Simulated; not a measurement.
## BiAs (model cell, started as CsCl type), mode at q = (0, -0.5, -0.5) of 81.6i cm⁻¹, pattern of space group no. 129: energy from the parent against largest atomic shift, fitted and tested on a withheld row

System: BiAs (model cell, started as CsCl type), mode at q = (0, -0.5, -0.5) of 81.6i cm⁻¹, pattern of space group no. 129, 2 Bi and 2 As in the cell. Cell as run: a = 3.629, b = 5.132, c = 5.132 Å, angles 90.0, 90.0, 90.0°, 4 atoms. From the study “What BiAs (model cell, started as CsCl type) distorts into”.

Method: DFT PBEsol, scalar-relativistic, plane waves, PAW. Settings shared by all rows: cutoff 420 eV, Methfessel-Paxton occupations, smearing width 0.15 eV. Each path keeps the symmetry of its pattern, so a lower phase may lie along a pattern not tried. Spin-orbit coupling is left out, which can matter for the heavy elements here. The starting cell was built on a prototype and not taken from a measurement, so the phase need not exist.

Results; the value marked ? is withheld:

| largest atomic shift (Å) | energy from the parent (meV/atom) |
| --- | --- |
| 0 | 0.00 |
| 0.04 | -0.73 |
| 0.08 | -3.05 |
| 0.14 | -8.26 |
| 0.22 | ? |
| 0.32 | -23.51 |
| 0.45 | -16.28 |
| 0.6 | 29.37 |

Q: Fit the rows given and predict the energy from the parent at largest atomic shift = 0.22 Å.

**Law.** Measured from the parent, where it is zero, the energy is expanded in even powers of the amplitude, as for a mode whose two signs are alike. In symbols, E = c2 u² + c4 u⁴ + c6 u⁶, with energy from the parent in meV/atom.

**Fit.** Least squares on 6 rows gives c2 = -430.733, c4 = 2132.38 and c6 = -1970.55.

| largest atomic shift (Å) | computed | fit | computed − fit |
| --- | --- | --- | --- |
| 0.04 | -0.73 | -0.684 | -0.046 |
| 0.08 | -3.05 | -2.670 | -0.380 |
| 0.14 | -8.26 | -7.638 | -0.622 |
| 0.32 | -23.51 | -23.863 | 0.353 |
| 0.45 | -16.28 | -16.146 | -0.134 |
| 0.6 | 29.37 | 29.355 | 0.015 |

The quadratic term is negative, so the parent is unstable along this mode; the fit's minimum lies at u = 0.348 Å, 24.4 meV/atom down.

**Prediction.** At largest atomic shift = 0.22 Å the law predicts -16.076 meV/atom. The computed value is -15.51 meV/atom, 0.566 above the prediction (3.5 % of it). The row lies between fitted rows, so this is an interpolation. The miss is 1.7 times the rms residual of the fit, 0.336.

Measured cost of this study's runs, whether or not they are used above (PBEsol, BiAs, cutoff 420 eV), all on 4 threads of Arm Neoverse V2, shared host:

| run | atoms | k-mesh | q-mesh | runs | wall time |
| --- | --- | --- | --- | --- | --- |
| SCF | 2 | 6×6×6 | – | 1 | 0.86 s |
| cell relaxation | 2 | 10×10×10 | – | 1 | 4.2 s |
| cell relaxation | 2 | 12×12×12 | – | 1 | 4.4 s |
| DFPT phonons | 2 | 12×12×12 | – | 1 | 12 s |
| DFPT phonons | 2 | 12×12×12 | 4×4×4 | 1 | 6.1 min |
| SCF | 4 | 10×8×8 | – | 8 | 3.6 to 3.8 s each |

[Hosts, paths, dates, database ids (printed as entryN), source tags and the programs' standing remarks are cut or masked in the printed files.]
